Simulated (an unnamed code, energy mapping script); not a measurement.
# MnI2 in the CdI2 structure: J from the energies of magnetic orders, part 2 of 3

How strongly do the moments of MnI2 in the CdI2 structure couple under PBE+U (4 eV)? The plan is to run several orders and fit a Heisenberg model.

PBE with U = 4 eV on Mn d, ortho-atomic projectors; plane waves, U on orthogonalised atomic orbitals unless named otherwise, collinear spin, no spin–orbit coupling.

So far. Step 4 (Parallel start in cell A (6 atoms)): The run ends ferromagnetic.

## Step 5: Compensated +− start in cell A (6 atoms)

This order reverses 4 of the 6 neighbours at 4.14 Å, 0 of the 2 neighbours at 6.79 Å and 4 of the 6 neighbours at 7.17 Å, counted for an average magnetic atom.

File input.yaml:

```yaml
crystal:
  lattice:
    - [-4.140654171, 0.0, 0.0]
    - [0.0, 0.0, -6.794339228]
    - [-1.0e-09, -7.1718234, 0.0]
  atoms:
    - { symbol: Mn, position: [0.5, 0.0, 0.5], spin: 4.5 }
    - { symbol: Mn, position: [0.0, 0.0, 0.0], spin: -4.5 }
    - { symbol: I, position: [0.500000001, 0.752333847, 0.166666666] }
    - { symbol: I, position: [0.0, 0.752333847, 0.666666666] }
    - { symbol: I, position: [0.0, 0.247666153, 0.333333334] }
    - { symbol: I, position: [0.499999999, 0.247666153, 0.833333334] }
magnetization:
  spin_polarized: true
kpoints:
  mp_grid: { grid: [6, 4, 4] }
hamiltonian:
  xc: pbe
  hubbard:
    sites:
      - { species: Mn, l: d, u_eff: 4.0 }
      - { site: 0, l: d, u_eff: 4.0, starting_ns: [{ spin: up, occupation_matrix: mn1_major }, { spin: down, occupation_matrix: mn1_minor }] }
      - { site: 1, l: d, u_eff: 4.0, starting_ns: [{ spin: up, occupation_matrix: mn1_minor }, { spin: down, occupation_matrix: mn1_major }] }
    projectors: ortho-atomic
    occupation_matrices:
      mn1_major:
        matrix:
          - [0.999, 0.0, 0.0, 0.0, 0.0]
          - [0.0, 0.998, 0.0, 0.0, -0.001]
          - [0.0, 0.0, 0.998, -0.001, 0.0]
          - [0.0, 0.0, -0.001, 0.998, 0.0]
          - [0.0, -0.001, 0.0, 0.0, 0.998]
      mn1_minor:
        matrix:
          - [0.018, 0.0, 0.0, 0.0, 0.0]
          - [0.0, 0.08, 0.0, 0.0, 0.044]
          - [0.0, 0.0, 0.08, 0.044, 0.0]
          - [0.0, 0.0, 0.044, 0.049, 0.0]
          - [0.0, 0.044, 0.0, 0.0, 0.049]
scf:
  occupations: { method: fermi_dirac, width: 0.05 }
output:
  eigenvalues: true
  write_density: true
  write_potential: true
  elf: true
  volumetric_format: npy
```

Launch:

```
$ dft run input.yaml --threads 4 --pin off --max-ram 8192MiB --backend cpu --events-out ev --progress --plain --runs-dir out
```

Numbers of over 12 decimals in the logs are rounded to 6 here.

The program printed:

```text
[...]
Crystal: 6 atoms, lattice volume = 201.765 Å³
Basis set: ecut = 420 eV, 3941 PW (Γ)
Bands: 65, of which v1, the nominal top of the filled ones, is band 49 counted from 1 (48 counted from 0)
Symmetry: 4 space group operations
[...]
k-points: 40 of 96
[...]
Starting moments: Σ|m| = 9 μB on 2 of 6 sites
Starting magnetic order: antiferromagnet; a translation exchanges its spin sublattices: spin-degenerate at every k-point
[...]
SCF iter   1: F=—  HF=-37855.107181 eV  |F-HF|=—  |Δ(HF+E_count)|=         —  Δρ=7.98e-2 (↑7.98e-2 ↓7.98e-2)  dr2=7.09e1  dr2_m=1.78e0  M=0.000 μB ∫|m|=7.129 μB  β_m=0.30  ethr=3.10e-3  ⟨swp⟩=7.4  Hψ=10831  notcnv=0  defer=63
[...]
SCF iter  11: F=-37850.553312 eV  HF=-37850.553312 eV  |F-HF|=1.25e-7  |Δ(HF+E_count)|=   8.74e-7  Δρ=2.81e-6 (↑2.81e-6 ↓2.81e-6)  dr2=9.42e-8  dr2_m=4.69e-10  M=0.000 μB ∫|m|=9.811 μB  ethr=1.02e-10  ⟨swp⟩=13.5  Hψ=12861  notcnv=0
SCF 1 converged in 11 iterations: F = -37850.553312 eV  dr2 = 9.42e-8
[...]
SCF converged after 11 iterations
Magnetization: 0.0000 μB (49.0000 up, 49.0000 down)
Absolute magnetization: 9.8120 μB (∫|ρ↑−ρ↓|, with the PAW one-centre terms)
[...]
Per-site moments (μB) at R_I (Å): [(4.625780, 1.205924), (-4.625780, 1.205924), (-0.012655, 1.205924), (0.012655, 1.205924), (0.012655, 1.205924), (-0.012655, 1.205924)]
Free energy (F): -37850.553312 eV
[...]
Internal energy: -37850.553312 eV  (E = F + TS)
E sigma→0 (E₀):  -37850.553312 eV
Fermi energy:    7.629423 eV
[...]
--- Specified on-site occupations, and those of the state reported ---
  electrons in the specified blocks: 10.5340 specified, 10.5434 found
[...]
--- Band table (eV; the first three rows and the last of 80) ---
  k-point 0 ↑: bands = [... 45 lower, 5.9203, 6.0010, 6.0120, 6.1584, 9.1692, 9.3847, 9.8552, 9.8617, ... 12 higher]
  k-point 1 ↑: bands = [... 45 lower, 5.6844, 5.7496, 6.0586, 6.2705, 9.2864, 9.6354, 9.8483, 9.8497, ... 12 higher]
  k-point 2 ↑: bands = [... 45 lower, 5.5027, 5.5930, 6.0826, 6.3205, 9.3199, 9.8258, 9.8263, 9.9347, ... 12 higher]
  k-point 39 ↓: bands = [... 45 lower, 4.9584, 4.9949, 5.7867, 5.8880, 8.9912, 9.6113, 9.8006, 9.8552, ... 12 higher]
Occupation matrices written to <dir>
```

Elapsed: 13 s, on 4 threads of Arm Neoverse V1, shared host; peak memory 1.1 GiB; 50 s of CPU time.

Spin moment in the sphere by atom:

```
atom  spin moment in the sphere (μB)
 Mn1                            4.63
 Mn2                           -4.63
  I3                           -0.01
  I4                            0.01
  I5                            0.01
  I6                           -0.01
```

The run ends antiferromagnetic, 0.38 meV a magnetic atom above the parallel order of its cell.

Spin density in the bc plane at fractional x = 0.000, with atoms of Mn and I within 0.2 Å of it.

Ten even steps from '0' (-7.7 e/Å³) to '9' (0.0 e/Å³), each cell a mean:
```
3799999999999999985
8999999999999999998
9999999999999999999
9999999999999999999
9999999999999999999
9999999999999999999
9999999999999999999
9999999999999999999
9999999999999999999
9999999999999999999
9999999999999999999
9999999999999999999
9999999999999999999
9999999999999999999
9999999999999999999
9999999999999999999
9999999999999999999
9999999999999999999
6899999999999999997
0699999999999999983
```
Columns run along b (6.8 Å), rows up along c (7.2 Å). Atoms in or near the plane, at fractional coordinates: Mn at (0.00, 0.00), I at (0.75, 0.67), I at (0.25, 0.33).

ELF in the bc plane at fractional x = 0.000, with atoms of Mn and I within 0.2 Å of it. It is the smooth field of the valence electrons, not physical close to the nuclei.

Ten even steps from '0' (0.00) to '9' (0.87), each cell a mean:
```
9731100000000011148
5311100000012333124
1111100000146777521
1100000000478878863
2000000001688656775
2000000003887423676
2000000003886342577
2000000002787434676
1123444200588766775
1257788620268877762
2577778861025666421
3776456884001122100
4764235786100000001
5764335786100000001
4776446885000000001
2687777873000000001
1257888741000001111
3223555310000001113
7521111000000001136
9731100000000001159
```
Columns run along b (6.8 Å), rows up along c (7.2 Å). Atoms in or near the plane, at fractional coordinates: Mn at (0.00, 0.00), I at (0.75, 0.67), I at (0.25, 0.33).

## Step 6: Order 3: parallel, cell B of 6 atoms

A new cell needs its own zero of energy.

This run holds the same structure in another cell (b 6.794 → 4.141 Å, c 7.172 → 13.589 Å, γ 90.0 → 120.0°).

File input.yaml:

```yaml
crystal:
  lattice:
    - [4.140654171, 0.0, 0.0]
    - [-2.070327085, 3.5859117, 0.0]
    - [0.0, 0.0, 13.588678456]
  atoms:
    - { symbol: Mn, position: [0.0, 0.0, 0.0], spin: 4.5 }
    - { symbol: Mn, position: [0.0, 0.0, 0.5], spin: 4.5 }
    - { symbol: I, position: [0.333333333, 0.666666667, 0.123833076] }
    - { symbol: I, position: [0.333333333, 0.666666667, 0.623833076] }
    - { symbol: I, position: [0.666666667, 0.333333333, 0.376166924] }
    - { symbol: I, position: [0.666666667, 0.333333333, 0.876166924] }
magnetization:
  spin_polarized: true
kpoints:
  mp_grid: { grid: [7, 7, 2] }
hamiltonian:
  xc: pbe
  hubbard:
    sites:
      - { species: Mn, l: d, u_eff: 4.0 }
      - { site: 0, l: d, u_eff: 4.0, starting_ns: [{ spin: up, occupation_matrix: mn1_major }, { spin: down, occupation_matrix: mn1_minor }] }
      - { site: 1, l: d, u_eff: 4.0, starting_ns: [{ spin: up, occupation_matrix: mn1_major }, { spin: down, occupation_matrix: mn1_minor }] }
    projectors: ortho-atomic
    occupation_matrices:
      mn1_major:
        matrix:
          - [0.999, 0.0, 0.0, 0.0, 0.0]
          - [0.0, 0.998, 0.0, 0.0, -0.001]
          - [0.0, 0.0, 0.998, -0.001, 0.0]
          - [0.0, 0.0, -0.001, 0.998, 0.0]
          - [0.0, -0.001, 0.0, 0.0, 0.998]
      mn1_minor:
        matrix:
          - [0.018, 0.0, 0.0, 0.0, 0.0]
          - [0.0, 0.08, 0.0, 0.0, 0.044]
          - [0.0, 0.0, 0.08, 0.044, 0.0]
          - [0.0, 0.0, 0.044, 0.049, 0.0]
          - [0.0, 0.044, 0.0, 0.0, 0.049]
scf:
  occupations: { method: fermi_dirac, width: 0.05 }
output:
  eigenvalues: true
```

The program printed:

```text
[...]
Crystal: 6 atoms, lattice volume = 201.765 Å³
Basis set: ecut = 420 eV, 3885 PW (Γ)
Bands: 65, of which v1, the nominal top of the filled ones, is band 49 counted from 1 (48 counted from 0)
Symmetry: 24 space group operations
[...]
k-points: 16 of 98
[...]
Starting moments: Σ|m| = 9 μB on 2 of 6 sites
[...]
k-point 0 ↑: bands = [... 45 lower, 5.7521, 5.7521, 5.8792, 5.8792, 5.9683, 6.2494, 6.2494, 6.4027, ... 12 higher]
  k-point 1 ↑: bands = [... 45 lower, 5.2500, 5.8066, 5.8066, 5.8066, 5.8066, 6.3350, 6.3350, 6.3350, ... 12 higher]
  k-point 2 ↑: bands = [... 45 lower, 4.9484, 5.2827, 5.5379, 5.5415, 5.5782, 5.7157, 6.1108, 6.2589, ... 12 higher]
  k-point 15 ↓: bands = [... 45 lower, 9.6632, 9.7140, 9.7140, 9.8633, 9.8633, 9.9856, 9.9856, 10.0606, ... 12 higher]
Occupation matrices written to <dir>
[key lines of the parts left out:]
SCF converged after 13 iterations
Magnetization: 10.0000 μB (54.0000 up, 44.0000 down)
Free energy (F): -37850.554312 eV
Fermi energy:    7.741670 eV
```

It took 9.7 s on 4 threads; peak memory 0.87 GiB; 38 s of CPU time.

The run ends ferromagnetic. For each magnetic atom its energy differs from the parallel run of the first cell by -0.12 meV, an error that one common reference would have brought in.

## Step 7: Compensated +− start in cell B (6 atoms)

This order reverses 0 of the 6 neighbours at 4.14 Å, 2 of the 2 neighbours at 6.79 Å and 0 of the 6 neighbours at 7.17 Å, counted for an average magnetic atom.

Changes to input.yaml since step 6:

```diff
@@ -7,3 +7,3 @@
     - { symbol: Mn, position: [0.0, 0.0, 0.0], spin: 4.5 }
-    - { symbol: Mn, position: [0.0, 0.0, 0.5], spin: 4.5 }
+    - { symbol: Mn, position: [0.0, 0.0, 0.5], spin: -4.5 }
     - { symbol: I, position: [0.333333333, 0.666666667, 0.123833076] }
@@ -22,3 +22,3 @@
       - { site: 0, l: d, u_eff: 4.0, starting_ns: [{ spin: up, occupation_matrix: mn1_major }, { spin: down, occupation_matrix: mn1_minor }] }
-      - { site: 1, l: d, u_eff: 4.0, starting_ns: [{ spin: up, occupation_matrix: mn1_major }, { spin: down, occupation_matrix: mn1_minor }] }
+      - { site: 1, l: d, u_eff: 4.0, starting_ns: [{ spin: up, occupation_matrix: mn1_minor }, { spin: down, occupation_matrix: mn1_major }] }
     projectors: ortho-atomic
```

The program printed:

```text
[...]
Crystal: 6 atoms, lattice volume = 201.765 Å³
Basis set: ecut = 420 eV, 3885 PW (Γ)
Bands: 65, of which v1, the nominal top of the filled ones, is band 49 counted from 1 (48 counted from 0)
Symmetry: 12 space group operations
[...]
k-points: 16 of 98
[...]
Starting moments: Σ|m| = 9 μB on 2 of 6 sites
[...]
k-point 0 ↑: bands = [... 45 lower, 5.9294, 6.0014, 6.3292, 6.3292, 9.5113, 9.5113, 9.5487, 9.7035, ... 12 higher]
  k-point 1 ↑: bands = [... 45 lower, 5.8821, 5.8821, 6.3377, 6.3377, 9.5112, 9.5112, 9.5486, 10.0198, ... 12 higher]
  k-point 2 ↑: bands = [... 45 lower, 5.6136, 5.7052, 6.0325, 6.2903, 9.4427, 9.6711, 9.7364, 9.8549, ... 12 higher]
  k-point 15 ↓: bands = [... 45 lower, 4.8290, 4.9020, 5.5688, 5.7628, 9.6883, 9.7383, 9.8220, 9.9039, ... 12 higher]
Occupation matrices written to <dir>
[key lines of the parts left out:]
SCF converged after 11 iterations
Magnetization: 0.0000 μB (49.0000 up, 49.0000 down)
Free energy (F): -37850.556546 eV
Fermi energy:    7.723951 eV
```

The job ended after 3.8 s (4 threads; peak memory 0.82 GiB).

The run ends antiferromagnetic, 1.12 meV a magnetic atom below the parallel order of its cell.

## Step 8: Order 5: parallel, cell C of 9 atoms

A new cell needs its own zero of energy.

File input.yaml:

```yaml
crystal:
  lattice:
    - [0.0, 0.0, -6.794339228]
    - [1.0e-09, 7.1718234, 0.0]
    - [6.210981256, -3.5859117, 0.0]
  atoms:
    - { symbol: Mn, position: [0.0, 0.0, 0.0], spin: 4.5 }
    - { symbol: Mn, position: [0.0, 0.333333333, 0.666666667], spin: 4.5 }
    - { symbol: Mn, position: [0.0, 0.666666667, 0.333333333], spin: 4.5 }
    - { symbol: I, position: [0.752333847, 0.333333333, 0.0] }
    - { symbol: I, position: [0.752333847, 0.666666667, 0.666666666] }
    - { symbol: I, position: [0.752333847, 0.0, 0.333333333] }
    - { symbol: I, position: [0.247666153, 0.333333333, 0.333333334] }
    - { symbol: I, position: [0.247666153, 0.666666667, 0.0] }
    - { symbol: I, position: [0.247666153, 0.0, 0.666666667] }
magnetization:
  spin_polarized: true
kpoints:
  mp_grid: { grid: [4, 4, 4] }
hamiltonian:
  xc: pbe
  hubbard:
    sites:
      - { species: Mn, l: d, u_eff: 4.0 }
      - { site: 0, l: d, u_eff: 4.0, starting_ns: [{ spin: up, occupation_matrix: mn1_major }, { spin: down, occupation_matrix: mn1_minor }] }
      - { site: 1, l: d, u_eff: 4.0, starting_ns: [{ spin: up, occupation_matrix: mn1_major }, { spin: down, occupation_matrix: mn1_minor }] }
      - { site: 2, l: d, u_eff: 4.0, starting_ns: [{ spin: up, occupation_matrix: mn1_major }, { spin: down, occupation_matrix: mn1_minor }] }
    projectors: ortho-atomic
    occupation_matrices:
      mn1_major:
        matrix:
          - [0.999, 0.0, 0.0, 0.0, 0.0]
          - [0.0, 0.998, 0.0, 0.0, -0.001]
          - [0.0, 0.0, 0.998, -0.001, 0.0]
          - [0.0, 0.0, -0.001, 0.998, 0.0]
          - [0.0, -0.001, 0.0, 0.0, 0.998]
      mn1_minor:
        matrix:
          - [0.018, 0.0, 0.0, 0.0, 0.0]
          - [0.0, 0.08, 0.0, 0.0, 0.044]
          - [0.0, 0.0, 0.08, 0.044, 0.0]
          - [0.0, 0.0, 0.044, 0.049, 0.0]
          - [0.0, 0.044, 0.0, 0.0, 0.049]
scf:
  occupations: { method: fermi_dirac, width: 0.05 }
output:
  eigenvalues: true
```

The program printed:

```text
[...]
Crystal: 9 atoms, lattice volume = 302.647 Å³
Basis set: ecut = 420 eV, 5909 PW (Γ)
Bands: 97, of which v1, the nominal top of the filled ones, is band 74 counted from 1 (73 counted from 0)
Symmetry: 36 space group operations
[...]
k-points: 13 of 64
[...]
Starting moments: Σ|m| = 13.5 μB on 3 of 9 sites
[...]
k-point 0 ↑: bands = [... 70 lower, 4.0170, 4.0170, 5.1553, 5.1553, 5.1553, 5.1553, 5.8792, 5.8792, ... 19 higher]
  k-point 1 ↑: bands = [... 70 lower, 4.2266, 4.7420, 5.0133, 5.0275, 5.2364, 5.5137, 5.5392, 5.7344, ... 19 higher]
  k-point 2 ↑: bands = [... 70 lower, 4.1179, 4.1179, 4.5407, 5.4133, 5.4133, 5.5700, 5.5700, 5.6301, ... 19 higher]
  k-point 12 ↓: bands = [... 70 lower, 9.7251, 9.7251, 9.8333, 9.8333, 9.8439, 9.8883, 10.0025, 10.0568, ... 19 higher]
Occupation matrices written to <dir>
[key lines of the parts left out:]
SCF converged after 13 iterations
Magnetization: 15.0000 μB (81.0000 up, 66.0000 down)
Free energy (F): -56775.832203 eV
Fermi energy:    7.731376 eV
```

Wall time 20 s (4 threads); peak memory 1.3 GiB.

The run ends ferromagnetic. For each magnetic atom its energy differs from the parallel run of the first cell by -0.36 meV, an error that one common reference would have brought in.

## Step 9: Uncompensated ++− start in cell C (9 atoms)

This order reverses 4 of the 6 neighbours at 4.14 Å, 0 of the 2 neighbours at 6.79 Å and 0 of the 6 neighbours at 7.17 Å, counted for an average magnetic atom.

Changes to input.yaml since step 8:

```diff
@@ -8,3 +8,3 @@
     - { symbol: Mn, position: [0.0, 0.333333333, 0.666666667], spin: 4.5 }
-    - { symbol: Mn, position: [0.0, 0.666666667, 0.333333333], spin: 4.5 }
+    - { symbol: Mn, position: [0.0, 0.666666667, 0.333333333], spin: -4.5 }
     - { symbol: I, position: [0.752333847, 0.333333333, 0.0] }
@@ -26,3 +26,3 @@
       - { site: 1, l: d, u_eff: 4.0, starting_ns: [{ spin: up, occupation_matrix: mn1_major }, { spin: down, occupation_matrix: mn1_minor }] }
-      - { site: 2, l: d, u_eff: 4.0, starting_ns: [{ spin: up, occupation_matrix: mn1_major }, { spin: down, occupation_matrix: mn1_minor }] }
+      - { site: 2, l: d, u_eff: 4.0, starting_ns: [{ spin: up, occupation_matrix: mn1_minor }, { spin: down, occupation_matrix: mn1_major }] }
     projectors: ortho-atomic
```

The program printed:

```text
[...]
Crystal: 9 atoms, lattice volume = 302.647 Å³
Basis set: ecut = 420 eV, 5909 PW (Γ)
Bands: 97, of which v1, the nominal top of the filled ones, is band 74 counted from 1 (73 counted from 0)
Symmetry: 12 space group operations
[...]
k-points: 13 of 64
[...]
Starting moments: Σ|m| = 13.5 μB on 3 of 9 sites
[...]
k-point 0 ↑: bands = [... 70 lower, 5.1736, 5.9064, 5.9064, 5.9899, 6.0151, 6.0151, 9.2180, 9.5584, ... 19 higher]
  k-point 1 ↑: bands = [... 70 lower, 5.3148, 5.3333, 5.6500, 5.8485, 5.9626, 6.1162, 9.4648, 9.6317, ... 19 higher]
  k-point 2 ↑: bands = [... 70 lower, 5.4733, 5.4747, 5.5961, 5.6052, 6.1611, 6.1909, 9.2022, 9.6762, ... 19 higher]
  k-point 12 ↓: bands = [... 70 lower, 5.8948, 9.2682, 9.5230, 9.5448, 9.6980, 9.7742, 9.8392, 9.8622, ... 19 higher]
Occupation matrices written to <dir>
[key lines of the parts left out:]
SCF converged after 12 iterations
Magnetization: 5.0000 μB (76.0000 up, 71.0000 down)
Free energy (F): -56775.831385 eV
Fermi energy:    7.694605 eV
```

It took 17 s on 4 threads; peak memory 1.3 GiB; 66 s of CPU time.

The run ends ferrimagnetic, 0.27 meV a magnetic atom above the parallel order of its cell.

## Step 10: Run 7 (parallel; cell D, 6 atoms)

A new cell needs its own zero of energy.

File input.yaml:

```yaml
crystal:
  lattice:
    - [-4.140654171, 0.0, 0.0]
    - [1.0e-09, 7.1718234, 0.0]
    - [2.070327085, -3.5859117, -6.794339228]
  atoms:
    - { symbol: Mn, position: [0.0, 0.0, 0.0], spin: 4.5 }
    - { symbol: Mn, position: [0.5, 0.5, 0.0], spin: 4.5 }
    - { symbol: I, position: [0.876166924, 0.209500257, 0.752333847] }
    - { symbol: I, position: [0.376166924, 0.709500257, 0.752333847] }
    - { symbol: I, position: [0.123833076, 0.790499743, 0.247666153] }
    - { symbol: I, position: [0.623833076, 0.290499743, 0.247666153] }
magnetization:
  spin_polarized: true
kpoints:
  mp_grid: { grid: [7, 4, 7] }
hamiltonian:
  xc: pbe
  hubbard:
    sites:
      - { species: Mn, l: d, u_eff: 4.0 }
      - { site: 0, l: d, u_eff: 4.0, starting_ns: [{ spin: up, occupation_matrix: mn1_major }, { spin: down, occupation_matrix: mn1_minor }] }
      - { site: 1, l: d, u_eff: 4.0, starting_ns: [{ spin: up, occupation_matrix: mn1_major }, { spin: down, occupation_matrix: mn1_minor }] }
    projectors: ortho-atomic
    occupation_matrices:
      mn1_major:
        matrix:
          - [0.999, 0.0, 0.0, 0.0, 0.0]
          - [0.0, 0.998, 0.0, 0.0, -0.001]
          - [0.0, 0.0, 0.998, -0.001, 0.0]
          - [0.0, 0.0, -0.001, 0.998, 0.0]
          - [0.0, -0.001, 0.0, 0.0, 0.998]
      mn1_minor:
        matrix:
          - [0.018, 0.0, 0.0, 0.0, 0.0]
          - [0.0, 0.08, 0.0, 0.0, 0.044]
          - [0.0, 0.0, 0.08, 0.044, 0.0]
          - [0.0, 0.0, 0.044, 0.049, 0.0]
          - [0.0, 0.044, 0.0, 0.0, 0.049]
scf:
  occupations: { method: fermi_dirac, width: 0.05 }
output:
  eigenvalues: true
```

The program printed:

```text
[...]
Crystal: 6 atoms, lattice volume = 201.765 Å³
Basis set: ecut = 420 eV, 3959 PW (Γ)
Bands: 65, of which v1, the nominal top of the filled ones, is band 49 counted from 1 (48 counted from 0)
Symmetry: 8 space group operations
[...]
k-points: 60 of 196
[...]
Starting moments: Σ|m| = 9 μB on 2 of 6 sites
[...]
k-point 0 ↑: bands = [... 45 lower, 4.7497, 4.8047, 5.8477, 5.8792, 5.8792, 5.9082, 5.9682, 6.2493, ... 12 higher]
  k-point 1 ↑: bands = [... 45 lower, 4.6234, 4.7032, 5.6931, 5.8485, 5.8485, 5.8625, 5.9764, 6.2848, ... 12 higher]
  k-point 2 ↑: bands = [... 45 lower, 4.2751, 4.6125, 5.0864, 5.7847, 5.7933, 5.7933, 6.1174, 6.3511, ... 12 higher]
  k-point 59 ↓: bands = [... 45 lower, 9.1703, 9.7119, 9.7407, 9.7687, 9.7925, 10.1156, 10.1167, 10.1565, ... 12 higher]
Occupation matrices written to <dir>
[key lines of the parts left out:]
SCF converged after 13 iterations
Magnetization: 10.0000 μB (54.0000 up, 44.0000 down)
Free energy (F): -37850.554713 eV
Fermi energy:    7.738569 eV
```

The job ended after 42 s (4 threads; peak memory 1.5 GiB; 2.7 min of CPU time).

The run ends ferromagnetic. For each magnetic atom its energy differs from the parallel run of the first cell by -0.32 meV, an error that one common reference would have brought in.

(Part 2 of 3 ends here.)

[Logs and program files are shortened in this print: banners, set-up blocks, solver, clock and traceback lines can be left out without a mark of their own.]

[Logs are printed without paths, hosts, clocks, repeated set-up lines and the standing remarks that a program may print on its own settings, such as how far it seeks lower states.]

[Hosts, paths, dates, database ids (printed as entryN), source tags and the programs' standing remarks are cut or masked in the printed files.]

[Where a cell is said to come from a database of computed structures, the database is the Materials Project.]
